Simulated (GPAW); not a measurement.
# Li chain with CO on top of one atom: current against bias, fitted and tested on a withheld row

System: Li chain with CO on top of one atom, 13 Li, 1 C and 1 O in the cell. Cell as run: a = 9.000, b = 9.000, c = 38.350 Å, angles 90.0, 90.0, 90.0°, 15 atoms. From the study “Geometry or basis: what sets the conductance of a Li chain with CO on top of one atom”.

Method: GPAW LCAO, PAW setups; relaxation of the junction within the symmetry of its start, lead ends held; GPAW LCAO, PAW setups; Landauer transmission from Green's functions with principal layers (ASE), zero bias (GPAW 26.7.0). Settings shared by all rows: DZP basis, PBE, grid spacing 0.18 Å, smearing width 0.1 eV, energies (-2, 2, 0.025) eV, broadening 0.0001 eV, 1×1×2 SCF mesh, 13 k-points along the leads, period 8.85 Å, temperature 300 K. The leads kept an estimated spacing and the cell its length, so the junction may be under some tension or compression. The geometry comes from the orbital basis, which tends to overbind, and kept the symmetry of the start, so a structure of lower symmetry may lie lower. The run had no spin polarisation, so a magnetic state, which chains and small molecules with open shells often have, wasn't tested. The currents use the zero-bias T(E) throughout, which holds only while the bias is small against the distance to the nearest feature.

Current through one cell, from the zero-bias transmission. not self-consistent under bias; the bias window is split evenly.

Results; the value marked ? is withheld:

```
bias (V)  current (μA)
     0.1          7.16
     0.2         14.30
     0.5         35.55
       1         69.07
     1.5             ?
       2        104.39
```

Q: Fit the rows given and predict the current at bias = 1.5 V.

**Law.** With a transmission fixed at zero bias and a window split evenly, the current is odd in the bias: the first term is the conductance and the next ones follow the change of the transmission across the window. In symbols, I = c1 V + c3 V³ + c5 V⁵, with current in μA.

**Fit.** Least squares on 5 rows gives c1 = 71.5816, c3 = -1.7332 and c5 = -0.77836.

```
bias (V)  computed      fit  computed − fit
     0.1      7.16    7.156           0.004
     0.2     14.30   14.302          -0.002
     0.5     35.55   35.550           0.000
       1     69.07   69.070           0.000
       2    104.39  104.390           0.000
```

In this fit the linear term is a conductance of 0.924 G₀ (G₀ = 77.48 μS).

**Prediction.** At bias = 1.5 V the law predicts 95.612 μA. The computed value is 95.86 μA, 0.248 above the prediction (0.3 % of it). The row lies between fitted rows, so this is an interpolation. The miss is 130 times the rms residual of the fit, 0.002.

Cost of the run (GPAW, transmission, PBE, LCAO, Li13CO, 15 atoms, k-mesh 1×1×2, basis dzp, transverse mesh 1×1): 85 s of wall time on 1 thread of Intel Xeon Platinum 8375C at 2.90GHz (Ice Lake), shared host.

[Logs are printed without paths, hosts, clocks, repeated set-up lines and the standing remarks that a program may print on its own settings, such as how far it seeks lower states.]

[Hosts, paths, dates, database ids (printed as entryN), source tags and the programs' standing remarks are cut or masked in the printed files.]
